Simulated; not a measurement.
# Ga2S3 (Imm2): what size, symmetry and threads cost in G0W0

How does the cost of G0W0 grow with the cell? The test case is Ga2S3 (Imm2).

Method: G0W0 on LDA, plane waves, PAW.

## Step 1: Set-up

Symmetry: Imm2, No. 44, orthorhombic system. Conventional cell: a = 3.673 Å, b = 11.141 Å, c = 5.346 Å, α = 90.00°, β = 90.00°, γ = 90.00°. Nearest to Ga lie 4 S at 2.20 to 2.32 Å. Nearest to S lie 3 Ga at 2.32 Å. Nearest to S lie 2 Ga at 2.20 Å. Farther neighbours and most contacts between anions are not listed.

The cell and positions are those that the Materials Project relaxed with its own functionals (PBE, PBE+U or r2SCAN), kept fixed. The default PAW set here is soft_2. Its files were made with PBE.

## Step 2: 5 atoms (1×1×1 cells), 4×4×4 mesh

Now the one-shot GW correction: screening in the RPA, then the self-energy of the levels asked for.

Contents of input.yaml:

```yaml
crystal:
  lattice:
    - [-1.83633776, 5.57061928, 2.67305246]
    - [1.83633776, -5.57061928, 2.67305246]
    - [1.83633776, 5.57061928, -2.67305246]
  atoms:
    - { symbol: Ga, position: [0.16642079, 0.00736566, 0.15905513] }
    - { symbol: Ga, position: [0.84831053, 0.00736566, 0.84094487] }
    - { symbol: S, position: [0.90747666, 0.24172383, 0.66575283] }
    - { symbol: S, position: [0.575971, 0.24172383, 0.33424717] }
    - { symbol: S, position: [0.25182003, 0.25182003, 0.0] }
kpoints:
  mp_grid: { grid: [4, 4, 4] }
hamiltonian:
  xc: lda
scf:
  occupations: { method: fixed }
gw:
  n_empty_bands: 115
  ecut_chi: 60.0
  qp_bands: [v1, c1]
  qp_kpoints: band_edges
  screening: { model: contour_deformation }
```

Command:

```bash
> dft run input.yaml --threads 16 --pin off --max-ram 36864MiB --backend cpu --events-out ev --progress --plain --runs-dir out
```

Numbers of over 12 decimals in the logs are rounded to 6 here.

Output:

```text
Engine: dft, aarch64-unknown-linux-gnu
Pseudopotentials: kind: paw
Pseudopotential: Ga, paw, valence charge 13, recommended cutoff 420 eV (normal), Ga.paw
Pseudopotential: S, paw, valence charge 6, recommended cutoff 420 eV (normal), S.paw
Functional definition: SPW92
  exchange = slater_x
  correlation = pw_c
Crystal: 5 atoms, lattice volume = 109.376 Å³
Basis set: ecut = 420 eV, 2133 PW (Γ)
Bands: 27, of which v1, the nominal top of the filled ones, is band 22 counted from 1 (21 counted from 0)
Symmetry: 4 space group operations
Space group: Imm2 (ITA 44), of the structure as read, at distance tolerance 4.8e-5 Å
k-points: 18 of 64 (time reversal used)
Non-local potential: Ga, projectors of the file, l = 0: 2, l = 1: 2, l = 2: 3, l = 3: 1
Non-local potential: S, projectors of the file, l = 0: 2, l = 1: 2, l = 2: 2
PAW form: soft (Blöchl's): semilocal exchange-correlation on the pseudo side does not see the compensation charge
PAW frozen core: Ga, regenerated for the run's functional, and the local potential with it (the file was generated under x = pbe(κ = 0.804, μ = 0.219515), c = pbe(β = 0.066725))
PAW frozen core: S, regenerated for the run's functional, and the local potential with it (the file was generated under x = pbe(κ = 0.804, μ = 0.219515), c = pbe(β = 0.066725))
PAW one-centre angular grid: Ga, 590 points (default); XC on 64 Gauss nodes
PAW one-centre angular grid: S, 110 points (default); XC on 64 Gauss nodes
Initial density: superposition of atomic densities (neutral atoms: chi_scale 0, normalization atom), corrected by the library's trained network
Initial wavefunctions: pseudopotential atomic-orbital guess
Functional: x = slater, c = lda
SCF iter   1: F=—  HF=-10025.825737 eV  |F-HF|=—  |Δ(HF+E_count)|=         —  Δρ=6.77e-3  dr2=5.18e-2  ethr=1.77e-3  ⟨swp⟩=4.9  Hψ=1805  notcnv=0  defer=52
preconditioner: auto → Resta (q_TF=auto, 2.344 Å⁻¹)  ε∞=3.9  [insulator: Δε(μ)=1.172 eV  Ē_g=13.762 eV  n_scr=20 (ndim 8)  ℏωp=23.6 eV  f_vac=0.018  ε∞_Penn≈3.9]
SCF iter   2: F=—  HF=-10025.812850 eV  |F-HF|=—  |Δ(HF+E_count)|=   1.29e-2  Δρ=3.06e-3  dr2=8.78e-3  ethr=1.18e-4  ⟨swp⟩=2.3  Hψ=738  notcnv=0  defer=53
SCF iter   3: F=—  HF=-10025.810476 eV  |F-HF|=—  |Δ(HF+E_count)|=   2.37e-3  Δρ=6.46e-4  dr2=3.41e-4  ethr=1.99e-5  ⟨swp⟩=2.0  Hψ=661  notcnv=0  defer=54
SCF iter   4: F=—  HF=-10025.810467 eV  |F-HF|=—  |Δ(HF+E_count)|=   8.88e-6  Δρ=2.16e-4  dr2=4.35e-5  ethr=7.75e-7  ⟨swp⟩=2.0  Hψ=706  notcnv=0  defer=54
SCF iter   5: F=—  HF=-10025.810436 eV  |F-HF|=—  |Δ(HF+E_count)|=   3.07e-5  Δρ=6.71e-5  dr2=7.37e-6  ethr=9.88e-8  ⟨swp⟩=2.0  Hψ=863  notcnv=0  defer=19
SCF iter   6: F=—  HF=-10025.810437 eV  |F-HF|=—  |Δ(HF+E_count)|=   3.48e-7  Δρ=1.72e-5  dr2=4.64e-7  ethr=1.67e-8  ⟨swp⟩=2.4  Hψ=835  notcnv=0  defer=19
SCF iter   7: F=-10025.810437 eV  HF=-10025.810437 eV  |F-HF|=8.62e-9  |Δ(HF+E_count)|=   1.51e-7  Δρ=3.37e-6  dr2=1.42e-8  ethr=2.27e-10  ⟨swp⟩=7.9  Hψ=1724  notcnv=0
SCF 1 converged in 7 iterations: F = -10025.810437 eV  dr2 = 1.42e-8
[...]
NSCF: frozen V_eff on 18 k-points
G₀W₀ screening: q 1/18
[... further progress lines ...]
NSCF: frozen V_eff on 1 k-points
NSCF: frozen V_eff on 1 k-points
[...]
SCF converged after 7 iterations
Free energy (F): -10025.810437 eV
Harris-Foulkes:  -10025.810437 eV  (|F-HF|=8.62e-9)
Internal energy: -10025.810437 eV  (E = F + TS)
E sigma→0 (E₀):  -10025.810437 eV
Fermi energy:    5.513074 eV
--- Per-component energies (eV) ---
  E_band       = -200.696312
  E_kinetic    = 551.708427
  E_local      = -5090.684573  (includes V_loc(G=0)·N_el)
  E_nonlocal   = 946.134853
  E_hartree    = 2311.262210
  E_xc         = -424.378816
  E_vxc        = -377.979502  (∫ρ·V_xc dr)
  E_paw        = -5536.800909  (= ΣΔE_a)
  E_vpaw       = -852.399783  (= ΣTr[D̂ρ^β])
  E_aug_tail   = -0.000265  (compensation charges beyond the density's cutoff)
  E_ewald      = -2786.967918
  E_core_change = 3.916552  (= ΣΔE_core)
  E_smearing   = -0.000000  (= −TS)
  E_closure    = 0.000000  (closes the sum)
  Σ components = -10025.810437   (vs F -10025.810437, Δ=0.00e0)
--- Band table (eV; the first three rows and the last of 18) ---
  k-point 0: bands = [... 18 lower, 3.2938, 4.4249, 4.5011, 5.3820, 6.7599, 7.9392, 9.4798, 10.5210, ... 1 higher]
  k-point 1: bands = [... 18 lower, 2.5394, 3.6359, 3.9198, 4.3340, 8.1939, 9.1573, 9.4928, 9.7102, ... 1 higher]
  k-point 2: bands = [... 18 lower, 2.9380, 2.9574, 3.3996, 3.6384, 7.7300, 7.8405, 8.6866, 9.3820, ... 1 higher]
  k-point 17: bands = [... 18 lower, 3.2715, 3.4821, 3.5587, 5.5131, 7.5087, 7.7492, 7.8131, 10.2463, ... 1 higher]
--- G₀W₀: contour deformation, 6 samples at zero and on the imaginary axis and 1 off it, 64 q-points, 115 empty bands' worth ---
  eigenvalues of the whole cell's RPA ε∞ on this k-mesh (on a slab, of 1 + 4πα/V) = 5.9944, 6.2470, 7.3920; static W/v taken at q = 0 is 0.148712
  gw.qp_kpoints: band_edges: 9 of 18 stored k-points solved, in 1 pass; an edge of the gap read off the rows below is read off those points alone
    valence top: of the k-points left out ik 3 came nearest to being solved in a further pass, in band 22 (counted from 1, as in the quasiparticle table): it holds the edge there only if its correction is more favourable than any solved in that band by at least 0.903 eV; those differ by 0.067 eV
    conduction bottom: of the k-points left out ik 3 came nearest to being solved in a further pass, in band 23 (counted from 1, as in the quasiparticle table): it holds the edge there only if its correction is more favourable than any solved in that band by at least 0.675 eV; those differ by 0.443 eV
    ik  band        ε_KS         Σx   Σc(E_QP)       V_xc       Z   E_QP_lin       E_QP  E_QP is
     0    22      5.3820   -18.6910     2.6247   -15.7478  0.7472     5.0616     5.0635  root
     0    23      6.7599   -10.2458    -3.5225   -14.8093  0.7865     7.8206     7.8008  root
     2    22      3.6384   -17.5957     2.8558   -14.3553  0.7317     3.2496     3.2539  root
     2    23      7.7300    -6.7318    -3.6579   -11.0583  0.7990     8.4056     8.3985  root
     6    22      5.2939   -18.5129     2.6808   -15.4975  0.7453     4.9571     4.9593  root
     6    23      7.5987   -10.8839    -3.6391   -15.6171  0.7762     8.7182     8.6927  root
     7    22      4.2180   -18.3359     2.7079   -15.2651  0.7419     3.8524     3.8552  root
     7    23      7.5564    -9.6483    -3.6671   -14.3969  0.7843     8.6617     8.6380  root
     9    22      5.2642   -18.5003     2.7250   -15.4326  0.7443     4.9192     4.9215  root
     9    23      7.2816    -9.6296    -3.7340   -14.4490  0.7853     8.3912     8.3670  root
    11    22      5.2616   -18.4908     2.7250   -15.4226  0.7443     4.9161     4.9185  root
    11    23      7.4285    -9.8757    -3.7571   -14.7331  0.7829     8.5546     8.5288  root
    12    22      5.4011   -18.6845     2.6858   -15.6704  0.7460     5.0707     5.0728  root
    12    23      7.2964   -10.0042    -3.7295   -14.8454  0.7828     8.4343     8.4081  root
    14    22      5.4449   -18.7509     2.6416   -15.7911  0.7472     5.1248     5.1267  root
    14    23      7.3207   -10.3878    -3.6504   -15.1137  0.7808     8.4197     8.3962  root
    17    22      5.5131   -18.8324     2.6615   -15.8530  0.7472     5.1933     5.1952  root
    17    23      7.5087    -7.2671    -3.8411   -11.9018  0.7944     8.3133     8.3022  root
```

Elapsed: 17 s, on 16 threads of Arm Neoverse V1, shared host; peak memory 1.8 GiB; 3.7 min of CPU time.

Numbers from this step:

```
bands summed                                 : 137
RPA ε∞ on this mesh (eigenvalues)            : 5.994, 6.247, 7.392
plane waves in the screening matrix          : 103
q-points in the mesh                         : 64
G0W0 gap on the mesh                         : 2.606 eV
k of the valence top                         : -0.5, -0.5, -0.5
k of the conduction bottom                   : 0, 0, 0
starting gap on the mesh                     : 1.247 eV
Z at the valence top                         : 0.7472
Z at the conduction bottom                   : 0.7865
least direct G0W0 gap on the computed points : 2.737 eV
```

The gap on the mesh goes from 1.25 eV to 2.61 eV, a correction of +1.36 eV. Between the two edge states, bare exchange in place of the xc potential would open the gap by 7.54 eV, and correlation takes back 6.18 eV.

## Step 3: No symmetry, 4×4×4 mesh

input.yaml: that of step 2 with these lines changed.

```diff
@@ -11,2 +11,3 @@
     - { symbol: S, position: [0.25182003, 0.25182003, 0.0] }
+  symmetry: { detect: false }
 kpoints:
```

Output:

```text
[...]
Crystal: 5 atoms, lattice volume = 109.376 Å³
Basis set: ecut = 420 eV, 2133 PW (Γ)
Bands: 27, of which v1, the nominal top of the filled ones, is band 22 counted from 1 (21 counted from 0)
Symmetry: 1 space group operations
k-points: 36 of 64 (time reversal used)
[...]
7    23      7.5564    -9.6483    -3.6671   -14.3969  0.7843     8.6617     8.6380  root
[...]
33    22      3.6384   -17.5957     2.8558   -14.3553  0.7317     3.2496     3.2539  root
    33    23      7.7300    -6.7318    -3.6579   -11.0583  0.7990     8.4056     8.3985  root
    35    22      5.5131   -18.8324     2.6616   -15.8530  0.7472     5.1933     5.1952  root
    35    23      7.5087    -7.2671    -3.8411   -11.9018  0.7944     8.3133     8.3022  root
[key lines of the parts left out:]
SCF converged after 7 iterations
Free energy (F): -10025.810437 eV
Fermi energy:    5.513070 eV
```

Wall time 51 s (16 threads); peak memory 1.9 GiB.

Numbers from this step:

* bands summed: 137
* RPA ε∞ on this mesh (eigenvalues): 5.994, 6.247, 7.392
* plane waves in the screening matrix: 103
* G0W0 gap on the mesh: 2.606 eV
* k of the valence top: -0.5, -0.5, -0.5
* k of the conduction bottom: 0, 0, 0
* starting gap on the mesh: 1.247 eV
* least direct G0W0 gap on the computed points: 2.737 eV

Against the run with 4×4×4 mesh, 115 empty bands, screening to 60 eV, the gap moves by +0.000 eV.

## Step 4: 1 thread, 4×4×4 mesh

input.yaml: that of step 3 with these lines changed.

```diff
@@ -11,3 +11,2 @@
     - { symbol: S, position: [0.25182003, 0.25182003, 0.0] }
-  symmetry: { detect: false }
 kpoints:
```

Command:

```bash
> dft run input.yaml --threads 1 --pin off --max-ram 36864MiB --backend cpu --events-out ev --progress --plain --runs-dir out
```

Output:

```text
[...]
Crystal: 5 atoms, lattice volume = 109.376 Å³
Basis set: ecut = 420 eV, 2133 PW (Γ)
Bands: 27, of which v1, the nominal top of the filled ones, is band 22 counted from 1 (21 counted from 0)
Symmetry: 4 space group operations
[...]
k-points: 18 of 64 (time reversal used)
[...]
7    23      7.5564    -9.6483    -3.6671   -14.3969  0.7843     8.6617     8.6380  root
[...]
14    22      5.4449   -18.7509     2.6416   -15.7911  0.7472     5.1248     5.1267  root
    14    23      7.3207   -10.3878    -3.6504   -15.1137  0.7808     8.4197     8.3962  root
    17    22      5.5131   -18.8324     2.6615   -15.8530  0.7472     5.1933     5.1952  root
    17    23      7.5087    -7.2671    -3.8411   -11.9018  0.7944     8.3133     8.3022  root
[key lines of the parts left out:]
SCF converged after 7 iterations
Free energy (F): -10025.810437 eV
Fermi energy:    5.513074 eV
```

The job ended after 2.9 min (1 thread; peak memory 0.45 GiB).

This step gave:

```yaml
bands_summed: 137
rpa_eps_infinity_on_this_mesh_eigenvalues: 5.994, 6.247, 7.392
plane_waves_in_the_screening_matrix: 103
g0w0_gap_on_the_mesh: 2.606 eV
k_of_the_valence_top: -0.5, -0.5, -0.5
k_of_the_conduction_bottom: 0, 0, 0
starting_gap_on_the_mesh: 1.247 eV
least_direct_g0w0_gap_on_the_computed_points: 2.737 eV
```

Against the run with 4×4×4 mesh, 115 empty bands, screening to 60 eV, the gap moves by +0.000 eV.

## Step 5: 2 threads, 4×4×4 mesh

input.yaml is that of step 4.

Command:

```bash
> dft run input.yaml --threads 2 --pin off --max-ram 36864MiB --backend cpu --events-out ev --progress --plain --runs-dir out
```

Output:

```text
[...]
Crystal: 5 atoms, lattice volume = 109.376 Å³
Basis set: ecut = 420 eV, 2133 PW (Γ)
Bands: 27, of which v1, the nominal top of the filled ones, is band 22 counted from 1 (21 counted from 0)
Symmetry: 4 space group operations
[...]
k-points: 18 of 64 (time reversal used)
[...]
7    23      7.5564    -9.6483    -3.6671   -14.3969  0.7843     8.6617     8.6380  root
[...]
14    22      5.4449   -18.7509     2.6416   -15.7911  0.7472     5.1248     5.1267  root
    14    23      7.3207   -10.3878    -3.6504   -15.1137  0.7808     8.4197     8.3962  root
    17    22      5.5131   -18.8324     2.6615   -15.8530  0.7472     5.1933     5.1952  root
    17    23      7.5087    -7.2671    -3.8411   -11.9018  0.7944     8.3133     8.3022  root
[key lines of the parts left out:]
SCF converged after 7 iterations
Free energy (F): -10025.810437 eV
Fermi energy:    5.513074 eV
```

Run time: 90 s. Hardware: 2 threads; peak memory 0.53 GiB; 3 min of CPU time.

(Unchanged from step 4.)

Against the run with 4×4×4 mesh, 115 empty bands, screening to 60 eV, the gap moves by +0.000 eV.

## Step 6: 4 threads, 4×4×4 mesh

input.yaml is that of step 5.

Command:

```bash
> dft run input.yaml --threads 4 --pin off --max-ram 36864MiB --backend cpu --events-out ev --progress --plain --runs-dir out
```

Output:

```text
[...]
Crystal: 5 atoms, lattice volume = 109.376 Å³
Basis set: ecut = 420 eV, 2133 PW (Γ)
Bands: 27, of which v1, the nominal top of the filled ones, is band 22 counted from 1 (21 counted from 0)
Symmetry: 4 space group operations
[...]
k-points: 18 of 64 (time reversal used)
[...]
7    23      7.5564    -9.6483    -3.6671   -14.3969  0.7843     8.6617     8.6380  root
[...]
14    22      5.4449   -18.7509     2.6416   -15.7911  0.7472     5.1248     5.1267  root
    14    23      7.3207   -10.3878    -3.6504   -15.1137  0.7808     8.4197     8.3962  root
    17    22      5.5131   -18.8324     2.6615   -15.8530  0.7472     5.1933     5.1952  root
    17    23      7.5087    -7.2671    -3.8411   -11.9018  0.7944     8.3133     8.3022  root
[key lines of the parts left out:]
SCF converged after 7 iterations
Free energy (F): -10025.810437 eV
Fermi energy:    5.513074 eV
```

Wall time 48 s (4 threads); peak memory 0.72 GiB.

(Unchanged from step 4.)

Against the run with 4×4×4 mesh, 115 empty bands, screening to 60 eV, the gap moves by +0.000 eV.

## Step 7: 8 threads, 4×4×4 mesh

input.yaml is that of step 6.

Command:

```bash
> dft run input.yaml --threads 8 --pin off --max-ram 36864MiB --backend cpu --events-out ev --progress --plain --runs-dir out
```

Output:

```text
[...]
Crystal: 5 atoms, lattice volume = 109.376 Å³
Basis set: ecut = 420 eV, 2133 PW (Γ)
Bands: 27, of which v1, the nominal top of the filled ones, is band 22 counted from 1 (21 counted from 0)
Symmetry: 4 space group operations
[...]
k-points: 18 of 64 (time reversal used)
[...]
7    23      7.5564    -9.6483    -3.6671   -14.3969  0.7843     8.6617     8.6380  root
[...]
14    22      5.4449   -18.7509     2.6416   -15.7911  0.7472     5.1248     5.1267  root
    14    23      7.3207   -10.3878    -3.6504   -15.1137  0.7808     8.4197     8.3962  root
    17    22      5.5131   -18.8324     2.6615   -15.8530  0.7472     5.1933     5.1952  root
    17    23      7.5087    -7.2671    -3.8411   -11.9018  0.7944     8.3133     8.3022  root
[key lines of the parts left out:]
SCF converged after 7 iterations
Free energy (F): -10025.810437 eV
Fermi energy:    5.513074 eV
```

Run time: 26 s. Hardware: 8 threads; peak memory 1.1 GiB; 3.2 min of CPU time.

(Unchanged from step 4.)

Against the run with 4×4×4 mesh, 115 empty bands, screening to 60 eV, the gap moves by +0.000 eV.

## Step 8: 10 atoms (2×1×1 cells), 2×4×4 mesh

Contents of input.yaml:

```yaml
crystal:
  lattice:
    - [-3.67267552, 11.14123856, 5.34610492]
    - [1.83633776, -5.57061928, 2.67305246]
    - [1.83633776, 5.57061928, -2.67305246]
  atoms:
    - { symbol: Ga, position: [0.083210395, 0.00736566, 0.15905513] }
    - { symbol: Ga, position: [0.424155265, 0.00736566, 0.84094487] }
    - { symbol: S, position: [0.45373833, 0.24172383, 0.66575283] }
    - { symbol: S, position: [0.2879855, 0.24172383, 0.33424717] }
    - { symbol: S, position: [0.125910015, 0.25182003, 0.0] }
    - { symbol: Ga, position: [0.583210395, 0.00736566, 0.15905513] }
    - { symbol: Ga, position: [0.924155265, 0.00736566, 0.84094487] }
    - { symbol: S, position: [0.95373833, 0.24172383, 0.66575283] }
    - { symbol: S, position: [0.7879855, 0.24172383, 0.33424717] }
    - { symbol: S, position: [0.625910015, 0.25182003, 0.0] }
kpoints:
  mp_grid: { grid: [2, 4, 4] }
hamiltonian:
  xc: lda
scf:
  occupations: { method: fixed }
gw:
  n_empty_bands: 230
  ecut_chi: 60.0
  qp_bands: [v1, c1]
  qp_kpoints: band_edges
  screening: { model: contour_deformation }
```

Command:

```bash
> dft run input.yaml --threads 16 --pin off --max-ram 36864MiB --backend cpu --events-out ev --progress --plain --runs-dir out
```

Output:

```text
[...]
Crystal: 10 atoms, lattice volume = 218.753 Å³
Basis set: ecut = 420 eV, 4269 PW (Γ)
Bands: 54, of which v1, the nominal top of the filled ones, is band 44 counted from 1 (43 counted from 0)
Symmetry: 4 space group operations
[...]
k-points: 14 of 32 (time reversal used)
[...]
8    45      7.2816    -9.6296    -3.7338   -14.4490  0.7853     8.3914     8.3672  root
[...]
12    44      5.4449   -18.7509     2.6415   -15.7911  0.7472     5.1246     5.1266  root
    12    45      7.3207   -10.3878    -3.6503   -15.1138  0.7808     8.4198     8.3963  root
    13    44      5.4010   -18.6845     2.6858   -15.6704  0.7460     5.0706     5.0727  root
    13    45      7.2964   -10.0042    -3.7293   -14.8454  0.7828     8.4344     8.4083  root
[key lines of the parts left out:]
SCF converged after 7 iterations
Free energy (F): -20051.620874 eV
Fermi energy:    5.513029 eV
```

Wall time 65 s (16 threads); peak memory 5.1 GiB.

This step gave:

```yaml
bands_summed: 274
rpa_eps_infinity_on_this_mesh_eigenvalues: 5.994, 6.247, 7.392
plane_waves_in_the_screening_matrix: 223
g0w0_gap_on_the_mesh: 2.606 eV
k_of_the_valence_top: 0, -0.5, -0.5
k_of_the_conduction_bottom: 0, 0, 0
starting_gap_on_the_mesh: 1.247 eV
least_direct_g0w0_gap_on_the_computed_points: 2.738 eV
```

The gap on the mesh goes from 1.25 eV to 2.61 eV, a correction of +1.36 eV. Between the two edge states, bare exchange in place of the xc potential would open the gap by 7.54 eV, and correlation takes back 6.18 eV.

(Continued in part 2 of 2.)

[Paths, hosts, dates, memory and timing lines, banners, echoed tables and standing remarks are left out of the program output.]

[Logs are printed without paths, hosts, clocks, repeated set-up lines and the standing remarks that a program may print on its own settings, such as how far it seeks lower states.]

[Runs of the session that timed out or met a known fault of the program may be left out.]

[Cells called generated may have been cut or substituted from an entry of the Crystallography Open Database or the Materials Project.]

[Hosts, paths, dates, database ids (printed as entryN), source tags and the programs' standing remarks are cut or masked in the printed files.]
